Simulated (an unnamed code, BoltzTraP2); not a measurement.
## KCuBr2 (invented, alpha-NaFeO2 type): deformation potentials from strained cells

What does a small strain do to the gap and valleys of KCuBr2 (invented, alpha-NaFeO2 type)? The cell was relaxed beforehand at this level; its volume lies 11.0 % under that of the starting entry.

Calculated with the unnamed code; DFT PBEsol, scalar-relativistic, plane waves, PAW.

## Step 1: Set-up

The structure is trigonal, space group R-3m (No. 166). Conventional cell: a = 4.067 Å, b = 4.067 Å, c = 20.856 Å, α = 90.00°, β = 90.00°, γ = 120.00°. Nearest to K lie 6 Br at 3.18 Å. Nearest to Cu lie 6 Br at 2.70 Å. Nearest to Br lie 3 Cu at 2.70 Å and 3 K at 3.18 Å. Farther neighbours and most contacts between anions are not listed.

## Step 2: Tight relaxation

The runs that follow take small differences, which need a base closer to rest than an ordinary relaxation gives.

input.yaml

```yaml
crystal:
  lattice:
    - [2.0333069674, 1.1739304903, 6.9519844629]
    - [-2.0333069674, 1.1739304903, 6.9519844629]
    - [0.0, -2.3478604846, 6.9519845466]
  atoms:
    - { symbol: K, position: [1.0, 0.0, 0.0] }
    - { symbol: Cu, position: [0.5, 0.5, 0.5] }
    - { symbol: Br, position: [0.2306034846, 0.2306034846, 0.2306034846] }
    - { symbol: Br, position: [0.7693965154, 0.7693965154, 0.7693965154] }
kpoints:
  mp_grid: { grid: [9, 9, 9] }
hamiltonian:
  xc: pbesol
scf:
  occupations: { method: fixed }
output:
  forces: true
  stress: true
  eigenvalues: true
relax:
  adjacent_minimum: "off"
  f_tol: 0.001
  max_steps: 60
  cell: { stress_tol: 0.01 }
```

Run with:

```
> dft run input.yaml --threads 2 --pin off --max-ram 5120MiB --backend cpu --events-out ev --progress --plain --runs-dir out
```

Numbers of over 12 decimals in the logs are rounded to 6 here.

Log:

```text
[...]
cell:  # Å, volume = 99.5719 Å³
    - [2.033095, 1.173808, 6.953937]
    - [-2.033095, 1.173808, 6.953937]
    - [0, -2.347616, 6.953937]
  atoms:
    - { symbol: K, position: [1.0, 0.0, 0.0] }
    - { symbol: Cu, position: [0.500000, 0.500000, 0.500000] }
    - { symbol: Br, position: [0.230582, 0.230582, 0.230582] }
    - { symbol: Br, position: [0.769418, 0.769418, 0.769418] }
[key lines of the parts left out:]
SCF converged after 7 iterations
Free energy (F): -13581.038891 eV
Fermi energy:    6.276430 eV
P = ⅓ Tr σ = 0.0013 GPa (0.013 kbar)
```

Run time: 9.5 s. Hardware: 2 threads of Intel Xeon 6975P-C (Granite Rapids), shared host; peak memory 0.57 GiB.

Little changed from the start: no atom moved by 0.005 Å and no cell edge by 0.1 %.

This step gave:

```
free energy                         : -13581.0389 eV
pressure                            : 0.001264 GPa
energy per atom                     : -3395.2597 eV
volume per atom                     : 24.89 Å³
VBM k                               : 0.4444, 0.4444, 0.4444
CBM k                               : 0, 0, 0
gap on the ground-state mesh        : 1.208 eV
direct gap on the ground-state mesh : 1.279 eV
```

## Step 3: Curvature at the band edges

Central differences along 13 directions give the curvature at each extremum. Two step lengths are used, which the caption names.

input.yaml

```yaml
crystal:
  lattice:
    - [2.0330952393, 1.1738082491, 6.9539372719]
    - [-2.0330952393, 1.1738082491, 6.9539372719]
    - [0.0, -2.3476160021, 6.9539373556]
  atoms:
    - { symbol: K, position: [1.0, 0.0, 0.0] }
    - { symbol: Cu, position: [0.5, 0.5, 0.5] }
    - { symbol: Br, position: [0.230581857, 0.230581857, 0.230581857] }
    - { symbol: Br, position: [0.769418143, 0.769418143, 0.769418143] }
kpoints:
  mp_grid: { grid: [9, 9, 9] }
hamiltonian:
  xc: pbesol
scf:
  occupations: { method: gaussian, width: 0.01 }
  n_extra_bands: 10
output:
  eigenvalues: true
  eigenstates:
    kpoints:
      - [0.0, 0.0, 0.0]
      - [0.002588617, -0.002588617, 0.0]
      - [0.001494539, 0.001494539, -0.002989078]
      - [0.008854028, 0.008854028, 0.008854028]
      - [0.002887228, -0.00077363, -0.002113597]
      - [0.00077363, -0.002887228, 0.002113597]
      - [0.008091172, 0.004430314, 0.006260743]
      - [-0.004430314, -0.008091172, -0.006260743]
      [... 151 more points cut here ...]
checkpoint:
  read: start.run
  write: ck
  compress: false
  write_wavefunctions: false
  write_every: 100000
```

Log:

```text
Warning: checkpoint.read: basis.xc_grid differs: saved 2, current 1 (points along each axis for each point of the dense box; where the key is left out runs that use forces, runs that use the stress, dielectric runs by a finite field, finite-displacement phonons, runs of phonons.displacement_patterns under a GGA or a meta-GGA, phonons by method: dfpt, dielectric runs by the response, runs on support functions, runs on [...]
[...]
--- Band table (eV; the first three rows and the last of 85) ---
  k-point 0: bands = [... 17 lower, 5.2675, 5.4085, 6.2050, 6.2050, 7.4842, 9.7733, 10.7071, 12.2698, ... 6 higher]
  k-point 1: bands = [... 17 lower, 5.3287, 5.4604, 6.0913, 6.1806, 7.9861, 10.1123, 10.7616, 11.7806, ... 6 higher]
  k-point 2: bands = [... 17 lower, 5.4109, 5.5011, 5.9186, 6.1540, 8.9178, 10.3364, 10.5808, 11.9530, ... 6 higher]
  k-point 84: bands = [... 17 lower, 5.3263, 5.4741, 6.0863, 6.2250, 8.9463, 9.8812, 10.0961, 11.9423, ... 6 higher]
[key lines of the parts left out:]
SCF converged after 3 iterations
Free energy (F): -13581.038942 eV
Fermi energy:    6.880398 eV
```

Run time: 6.4 s. Hardware: 2 threads; peak memory 0.56 GiB.

This step gave:

* gap: 1.206 eV
* least direct gap at the extrema: 1.279 eV

Principal masses from central differences at 0.008 and 0.03 1/Å; none where several bands meet, where no mass tensor could be fitted or where the gap at the point is too small for a parabola. Band extrema:

| band | point | k1 | k2 | k3 | valleys in the zone | degeneracy | E - E_VBM (eV) | direct gap there (eV) | m1 (m_e) | m2 (m_e) | m3 (m_e) | DOS mass of one valley (m_e) | conductivity mass (m_e) | non-parabolicity (1/eV) |
| --- | --- | --- | --- | --- | --- | --- | --- | --- | --- | --- | --- | --- | --- | --- |
| conduction | Γ | 0 | 0 | 0 | 1 | 1 | 1.206 | 1.279 | 0.27 | 0.27 | 0.296 | 0.279 | 0.278 | - |
| valence | T | -0.5 | -0.5 | -0.5 | 1 | 2 | 0 | 2.474 | - | - | - | - | - | - |
| valence | L | 0 | 0 | -0.5 | 3 | 1 | -0.0698 | 3.177 | 0.909 | 4.15 | 15 | 3.84 | 2.13 | - |

The refined gap is 1.206 eV, within a few meV of the value on the ground-state mesh.

## Step 4: Strained cell: uniform, +0.5 %

Uniform scaling of the cell gives the volume potentials and the stiffness against it.

The cell differs from the one that the last finished run ended in (a 7.340 → 7.376 Å, b 7.340 → 7.376 Å, c 7.340 → 7.376 Å).

input.yaml

```yaml
crystal:
  lattice:
    - [2.0432607155, 1.1796772903, 6.9887069583]
    - [-2.0432607155, 1.1796772903, 6.9887069583]
    - [0.0, -2.3593540821, 6.9887070424]
  atoms:
    - { symbol: K, position: [1.0, 0.0, 0.0] }
    - { symbol: Cu, position: [0.5, 0.5, 0.5] }
    - { symbol: Br, position: [0.230581857, 0.230581857, 0.230581857] }
    - { symbol: Br, position: [0.769418143, 0.769418143, 0.769418143] }
kpoints:
  mp_grid: { grid: [6, 6, 6] }
hamiltonian:
  xc: pbesol
scf:
  occupations: { method: gaussian, width: 0.01 }
  n_extra_bands: 8
output:
  forces: true
  stress: true
  eigenvalues: true
  eigenstates: { kpoints: [[0.0, 0.0, 0.0], [0.5, 0.5, 0.5]] }
  write_potential: true
  volumetric_format: npy
relax:
  adjacent_minimum: "off"
  f_tol: 0.002
  max_steps: 30
```

Log:

```text
[...]
--- Relaxed structure (3 steps of the walk, 3 accepted, 0 SCFs on fresh bases) ---
  F+E_penalty+E_count = -13581.03620153 eV   max|allowed force component| = 4.074e-5 eV/Å
  atoms:
    - { symbol: K, position: [1.0, 0.0, 0.0] }
    - { symbol: Cu, position: [0.5, 0.5, 0.500000] }
    - { symbol: Br, position: [0.230399, 0.230399, 0.230399] }
    - { symbol: Br, position: [0.769601, 0.769601, 0.769601] }
[key lines of the parts left out:]
SCF converged after 5 iterations
Free energy (F): -13581.036202 eV
Fermi energy:    6.697468 eV
P = ⅓ Tr σ = -0.4797 GPa (-4.797 kbar)
```

Run time: 4.8 s. Hardware: 2 threads; peak memory 0.49 GiB.

Hardly anything moved in the relaxation; the energy changed by under 0.2 meV an atom.

From the run's Fermi level; bands 1 to 21 are filled. Levels at the listed points:

| k1 | k2 | k3 | band 19 (eV) | band 20 (eV) | band 21 (eV) | band 22 (eV) | band 23 (eV) | band 24 (eV) |
| --- | --- | --- | --- | --- | --- | --- | --- | --- |
| 0 | 0 | 0 | -1.429 | -0.6504 | -0.6504 | 0.5814 | 2.913 | 3.818 |
| 0.5 | 0.5 | 0.5 | -1.431 | -0.5815 | -0.5815 | 1.83 | 2.681 | 3.05 |

The pressure is -0.48 GPa.

## Step 5: Strained cell: uniform, -0.5 %

The same strain reversed: the difference of the two runs gives the linear term.

The cell differs from the one that the last finished run ended in (a 7.376 → 7.303 Å, b 7.376 → 7.303 Å, c 7.376 → 7.303 Å).

input.yaml: that of step 4 with these lines changed.

```diff
@@ -2,5 +2,5 @@
   lattice:
-    - [2.0432607155, 1.1796772903, 6.9887069583]
-    - [-2.0432607155, 1.1796772903, 6.9887069583]
-    - [0.0, -2.3593540821, 6.9887070424]
+    - [2.0229297632, 1.1679392078, 6.9191675856]
+    - [-2.0229297632, 1.1679392078, 6.9191675856]
+    - [0.0, -2.3358779221, 6.9191676689]
   atoms:
```

Log:

```text
[...]
Crystal: 4 atoms, lattice volume = 98.086 Å³
Basis set: ecut = 420 eV, 1931 PW (Γ), FFT grids on a1−a2, a2, −a2+a3, exchange–correlation on 60×100×60 points (8 copies of the dense FFT grid, shifted against one another)
Bands: 29, of which v1, the nominal top of the filled ones, is band 21 counted from 1 (20 counted from 0)
Symmetry: 12 space group operations
[...]
--- Relaxed structure (3 steps of the walk, 3 accepted, 0 SCFs on fresh bases) ---
  F+E_penalty+E_count = -13581.03604392 eV   max|allowed force component| = 1.024e-5 eV/Å
  atoms:
    - { symbol: K, position: [1.0, -5.551115123125783e-17, 5.551115123125783e-17] }
    - { symbol: Cu, position: [0.5, 0.5, 0.500000] }
    - { symbol: Br, position: [0.230773, 0.230773, 0.230773] }
    - { symbol: Br, position: [0.769227, 0.769227, 0.769227] }
[key lines of the parts left out:]
SCF converged after 5 iterations
Free energy (F): -13581.036044 eV
Fermi energy:    7.070100 eV
P = ⅓ Tr σ = 0.5281 GPa (5.281 kbar)
```

It took 5.3 s on 2 threads; peak memory 0.48 GiB.

Hardly anything moved in the relaxation; the energy changed by under 0.2 meV an atom.

From the run's Fermi level; bands 1 to 21 are filled. Levels at the listed points:

| k1 | k2 | k3 | band 19 (eV) | band 20 (eV) | band 21 (eV) | band 22 (eV) | band 23 (eV) | band 24 (eV) |
| --- | --- | --- | --- | --- | --- | --- | --- | --- |
| 0 | 0 | 0 | -1.519 | -0.7035 | -0.7035 | 0.6248 | 2.87 | 3.831 |
| 0.5 | 0.5 | 0.5 | -1.52 | -0.6248 | -0.6248 | 1.913 | 2.666 | 3.054 |

The pressure is 0.53 GPa.

## Step 6: Strained cell: along x, +0.5 %

A stretch along x gives the potentials and stresses for that axis.

input.yaml: that of step 5 with these lines changed.

```diff
@@ -2,5 +2,5 @@
   lattice:
-    - [2.0229297632, 1.1679392078, 6.9191675856]
-    - [-2.0229297632, 1.1679392078, 6.9191675856]
-    - [0.0, -2.3358779221, 6.9191676689]
+    - [2.0432607155, 1.1738082491, 6.9539372719]
+    - [-2.0432607155, 1.1738082491, 6.9539372719]
+    - [0.0, -2.3476160021, 6.9539373556]
   atoms:
```

Log:

```text
[...]
Crystal: 4 atoms, lattice volume = 100.070 Å³
Basis set: ecut = 420 eV, 1963 PW (Γ), FFT grids on a1−a2, a2, −a2+a3, exchange–correlation on 60×100×60 points (8 copies of the dense FFT grid, shifted against one another)
Bands: 29, of which v1, the nominal top of the filled ones, is band 21 counted from 1 (20 counted from 0)
Symmetry: 4 space group operations
[...]
--- Relaxed structure (3 steps of the walk, 3 accepted, 0 SCFs on fresh bases) ---
  F+E_penalty+E_count = -13581.03831009 eV   max|allowed force component| = 1.088e-3 eV/Å
  atoms:
    - { symbol: K, position: [1.0, 0.0, 5.551115123125783e-17] }
    - { symbol: Cu, position: [0.500000, 0.500000, 0.5] }
    - { symbol: Br, position: [0.232253, 0.232253, 0.227062] }
    - { symbol: Br, position: [0.767747, 0.767747, 0.772938] }
[key lines of the parts left out:]
SCF converged after 6 iterations
Free energy (F): -13581.038310 eV
Fermi energy:    6.822606 eV
P = ⅓ Tr σ = -0.1553 GPa (-1.553 kbar)
```

It took 9.1 s on 2 threads; peak memory 0.55 GiB.

The steps of the relaxation:

| step | energy less that of the first step (eV) | largest force component (eV/Å) |
| --- | --- | --- |
| 1 | 0.0000 | 0.0143 |
| 2 | -0.0001 | 0.0105 |
| 3 | -0.0002 | 0.0011 |

Forces are held to the 4 operations that the run works with; a distortion that breaks them can't arise in this run.

The atoms that moved most (Å):

| atom | dx | dy | dz | length |
| --- | --- | --- | --- | --- |
| Br4 | 0.000 | -0.012 | 0.001 | 0.012 |
| Br3 | 0.000 | 0.012 | -0.001 | 0.012 |

Final coordinates:

```cif
data_structure
_symmetry_space_group_name_H-M 'P 1'
_symmetry_Int_Tables_number 1
_cell_length_a 7.3423
_cell_length_b 7.3423
_cell_length_c 7.3395
_cell_angle_alpha 32.198
_cell_angle_beta 32.198
_cell_angle_gamma 32.316
_cell_volume 100.07
loop_
_atom_site_label
_atom_site_type_symbol
_atom_site_fract_x
_atom_site_fract_y
_atom_site_fract_z
_atom_site_occupancy
K1 K 0.00000 0.00000 0.00000 1
Cu2 Cu 0.50000 0.50000 0.50000 1
Br3 Br 0.23225 0.23225 0.22706 1
Br4 Br 0.76775 0.76775 0.77294 1
```

From the run's Fermi level; bands 1 to 21 are filled. Levels at the listed points:

| k1 | k2 | k3 | band 19 (eV) | band 20 (eV) | band 21 (eV) | band 22 (eV) | band 23 (eV) | band 24 (eV) |
| --- | --- | --- | --- | --- | --- | --- | --- | --- |
| 0 | 0 | 0 | -1.465 | -0.6873 | -0.6638 | 0.591 | 2.889 | 3.832 |
| 0.5 | 0.5 | 0.5 | -1.467 | -0.6151 | -0.591 | 1.848 | 2.673 | 3.056 |

## Step 7: Strained cell: along x, -0.5 %

The same strain reversed: the difference of the two runs gives the linear term.

The cell differs from the one that the last finished run ended in (γ 32.3 → 32.0°; other edges change by under 0.2 %).

input.yaml: that of step 6 with these lines changed.

```diff
@@ -2,4 +2,4 @@
   lattice:
-    - [2.0432607155, 1.1738082491, 6.9539372719]
-    - [-2.0432607155, 1.1738082491, 6.9539372719]
+    - [2.0229297632, 1.1738082491, 6.9539372719]
+    - [-2.0229297632, 1.1738082491, 6.9539372719]
     - [0.0, -2.3476160021, 6.9539373556]
```

Log:

```text
[...]
Crystal: 4 atoms, lattice volume = 99.074 Å³
Basis set: ecut = 420 eV, 1947 PW (Γ), FFT grids on a1−a2, a2, −a2+a3, exchange–correlation on 60×100×60 points (8 copies of the dense FFT grid, shifted against one another)
Bands: 29, of which v1, the nominal top of the filled ones, is band 21 counted from 1 (20 counted from 0)
Symmetry: 4 space group operations
[...]
--- Relaxed structure (5 steps of the walk, 4 accepted, 0 SCFs on fresh bases) ---
  F+E_penalty+E_count = -13581.03826735 eV   max|allowed force component| = 2.915e-4 eV/Å
  atoms:
    - { symbol: K, position: [1.0, 0.0, 0.0] }
    - { symbol: Cu, position: [0.500000, 0.500000, 0.5] }
    - { symbol: Br, position: [0.229082, 0.229082, 0.233786] }
    - { symbol: Br, position: [0.770918, 0.770918, 0.766214] }
[key lines of the parts left out:]
SCF converged after 5 iterations
Free energy (F): -13581.038267 eV
Fermi energy:    6.953491 eV
P = ⅓ Tr σ = 0.1739 GPa (1.739 kbar)
```

Elapsed: 16 s, on 2 threads; peak memory 0.53 GiB.

The steps of the relaxation:

| step | energy less that of the first step (eV) | largest force component (eV/Å) |
| --- | --- | --- |
| 1 | 0.0000 | 0.0140 |
| 2 | -0.0001 | 0.0100 |
| 3 | -0.0002 | 0.0026 |
| 4 | -0.0002 | 0.0054 |
| 5 | -0.0002 | 0.0003 |

Relaxation step 4 was tried and not accepted.

Forces are held to the 4 operations that the run works with; a distortion that breaks them can't arise in this run.

The atoms that moved most (Å):

| atom | dx | dy | dz | length |
| --- | --- | --- | --- | --- |
| Br3 | 0.000 | -0.011 | 0.001 | 0.011 |
| Br4 | 0.000 | 0.011 | -0.001 | 0.011 |

Final coordinates:

```cif
data_structure
_symmetry_space_group_name_H-M 'P 1'
_symmetry_Int_Tables_number 1
_cell_length_a 7.3367
_cell_length_b 7.3367
_cell_length_c 7.3395
_cell_angle_alpha 32.128
_cell_angle_beta 32.128
_cell_angle_gamma 32.011
_cell_volume 99.07
loop_
_atom_site_label
_atom_site_type_symbol
_atom_site_fract_x
_atom_site_fract_y
_atom_site_fract_z
_atom_site_occupancy
K1 K 0.00000 0.00000 0.00000 1
Cu2 Cu 0.50000 0.50000 0.50000 1
Br3 Br 0.22908 0.22908 0.23379 1
Br4 Br 0.77092 0.77092 0.76621 1
```

From the run's Fermi level; bands 1 to 21 are filled. Levels at the listed points:

| k1 | k2 | k3 | band 19 (eV) | band 20 (eV) | band 21 (eV) | band 22 (eV) | band 23 (eV) | band 24 (eV) |
| --- | --- | --- | --- | --- | --- | --- | --- | --- |
| 0 | 0 | 0 | -1.494 | -0.7014 | -0.6783 | 0.6031 | 2.882 | 3.807 |
| 0.5 | 0.5 | 0.5 | -1.495 | -0.6266 | -0.6031 | 1.883 | 2.669 | 3.029 |

(Continued in part 2 of 2.)

[Launcher and loader lines and one remark on files are left out of these logs.]

[Logs are printed without paths, hosts, clocks, repeated set-up lines and the standing remarks that a program may print on its own settings, such as how far it seeks lower states.]

[Hosts, paths, dates, database ids (printed as entryN), source tags and the programs' standing remarks are cut or masked in the printed files.]
